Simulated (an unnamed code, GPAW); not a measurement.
# Screening of a field by H/Al(100), part 3 of 3

How does H/Al(100) screen a perpendicular field?

GPAW 26.7.0 and the unnamed code; unnamed-code plane waves; slab in vacuum with a dipole correction, relaxation (the session's first sound run).

So far. Step 9 (In a field): The dipole is now 0.0884 e Å, against 0.0040 in the run without a field.

## 10. Field on

Level of this step: GPAW, PAW setups; slab in vacuum (GPAW).

run.py

```python
import json
import numpy as np
from ase import Atoms
from gpaw import GPAW, PW
from gpaw.external import ConstantElectricField

slab = Atoms(
    ['Al', 'Al', 'Al', 'Al', 'H'],
    positions=[
        [1.43189, 1.43189, 8.00000],
        [0.00000, 0.00000, 10.02500],
        [1.43189, 1.43189, 12.04302],
        [0.00000, 0.00000, 14.04748],
        [1.43189, 0.00000, 15.13132]],
    cell=[[2.86378, 0.0, 0.0], [0.0, 2.86378, 0.0], [0.0, 0.0, 22.58499]],
    pbc=[True, True, False])

slab.calc = GPAW(mode=PW(500), xc='PBE', kpts={'size': (11, 11, 1), 'gamma': True},
                 occupations={'name': 'fermi-dirac', 'width': 0.1}, nbands='140%',
                 convergence={'density': 1e-05}, maxiter=200,
                 poissonsolver={'dipolelayer': 'xy'},
                 external=ConstantElectricField(0.3, [0, 0, 1]),
                 symmetry={'tolerance': 1e-3}, txt='slab.txt')
result = {}
energy = slab.get_potential_energy()
fermi = slab.calc.get_fermi_level()
v = slab.calc.get_electrostatic_potential().mean((0, 1)) - fermi
n = slab.calc.get_pseudo_density().mean((0, 1))
L = slab.cell[2, 2]
z = np.arange(len(v)) * L / len(v)
low, high = slab.positions[:, 2].min(), slab.positions[:, 2].max()
below, above = np.interp([low - 5.8, high + 5.8], z, v)
slopes = [np.interp(x, z, np.gradient(v, z)) for x in (low - 5.8, high + 5.8)]
eps = np.array([[slab.calc.get_eigenvalues(k, s) for k in range(len(slab.calc.get_ibz_k_points()))]
                for s in range(slab.calc.get_number_of_spins())]) - fermi
top, bottom = eps[eps < 0].max(), eps[eps > 0].min()
dipole = slab.get_dipole_moment()[2]
print(f'energy {energy:.4f} eV, Fermi level {fermi:.4f} eV, dipole {dipole:.5f} e A')
print(f'potential 5.8 A off the faces, from the Fermi level: lower {below:.4f} eV, upper {above:.4f} eV')
print(f'slope of the potential there: lower {slopes[0]:.5f}, upper {slopes[1]:.5f} eV/A')
print(f'nearest levels on the mesh: {top:.4f} and {bottom:.4f} eV')
print('magnetic moment', round(slab.get_magnetic_moment(), 3))
result.update(energy=energy, fermi=fermi, dipole=dipole, below=below, above=above, slopes=slopes, edges=[top, bottom],
              z=z.tolist(), v=v.tolist(), n=n.tolist(), positions=slab.positions.tolist(),
              forces=slab.get_forces(apply_constraint=False).tolist(), moments=slab.get_magnetic_moments().tolist())
json.dump(result, open('result.json', 'w'))
```

Launch:

```bash
OMP_NUM_THREADS=1 OPENBLAS_NUM_THREADS=1 python run.py
```

Log:

```text
energy -17.3327 eV, Fermi level -0.0102 eV, dipole 0.13051 e A
potential 5.8 A off the faces, from the Fermi level: lower 5.6926 eV, upper 2.8134 eV
slope of the potential there: lower -0.00022, upper -0.00001 eV/A
nearest levels on the mesh: -0.0065 and 0.0062 eV
magnetic moment 0.0
```

Table of electrostatic potential energy of an electron (without an applied field's), less the Fermi level, planar mean by z:

z (Å), electrostatic potential energy of an electron (without an applied field's), less the Fermi level, planar mean (eV) and a bar from the least value:
```
      0.0        4.3 ############################
      0.5        5.7 ##############################
      1.0        5.7 ##############################
      1.5        5.7 ##############################
      2.0        5.7 ##############################
      2.5        5.7 ##############################
      3.0        5.7 ##############################
      3.5        5.7 ##############################
      4.0        5.7 ##############################
      4.5        5.7 ##############################
      5.0        5.7 ##############################
      5.5        5.6 ##############################
      6.0        5.3 #############################
      6.5        4.5 ############################
      7.0        1.8 ########################
      7.5       -5.0 ##############
      8.0      -12.3 ###
      8.5       -5.7 #############
      9.0       -1.4 ###################
      9.5       -5.6 #############
     10.0      -13.0 ##
     10.5       -6.9 ###########
     11.0       -2.0 ##################
     11.5       -6.0 #############
     12.0      -13.6 #
     12.5       -7.8 ##########
     13.0       -2.7 #################
     13.5       -6.6 ############
     14.0      -14.3 
     14.5       -8.5 #########
     15.0       -3.3 #################
     15.5        0.5 ######################
     16.0        2.3 #########################
     16.5        2.7 ##########################
     17.0        2.8 ##########################
     17.5        2.8 ##########################
     18.0        2.8 ##########################
     18.5        2.8 ##########################
     19.0        2.8 ##########################
     19.5        2.8 ##########################
     20.0        2.8 ##########################
     20.5        2.8 ##########################
     21.0        2.8 ##########################
     21.5        2.8 ##########################
     22.0        2.8 ##########################
```

The dipole is now 0.131 e Å, against 0.0040 in the run without a field.

## 11. The series

The members are put on one axis.

This step: induced dipole against applied field (GPAW 26.7.0).

The dipole along the normal by field:

| field (V/Å) | dipole along the normal (e·Å) |
| --- | --- |
| -0.200 | -0.0799 |
| -0.100 | -0.0379 |
| -0.050 | -0.0169 |
| 0.000 | 0.00396 |
| 0.050 | 0.0252 |
| 0.100 | 0.0462 |
| 0.200 | 0.0884 |
| 0.300 | 0.131 |

## 12. Results

```yaml
work_function_upper_and_lower_face: 4.115 and 4.206 eV
dipole_along_the_normal: 0.00396 e Å
induced_dipole_per_field: 0.421 e Å per V/Å
out_of_plane_polarisability_per_area_alpha_eps_0_a: 9.29 Å
```

In words: The field induces 0.421 e Å per V/Å, a polarisable thickness α/(ε0 A) of 9.29 Å beside 7.13 Å between the outermost nuclei. A perfect conductor would give the distance between its two image planes; a dielectric of thickness t gives t(1 - 1/ε). The two faces differ by 0.091 eV, the step that the slab's dipole makes (e p/(ε0 A) gives 0.087 eV), so the dipole layer is needed. The induced dipole is linear in the field over this range. The cell of 8.20 Å² holds one H, started on one chosen site; other sites and coverages weren't tried. The in-plane lattice was kept as typed, which isn't the functional's own and leaves some strain; spin-orbit coupling and temperature are left out.

[Logs are printed without paths, hosts, clocks, repeated set-up lines and the standing remarks that a program may print on its own settings, such as how far it seeks lower states.]

[Hosts, paths, dates, database ids (printed as entryN), source tags and the programs' standing remarks are cut or masked in the printed files.]
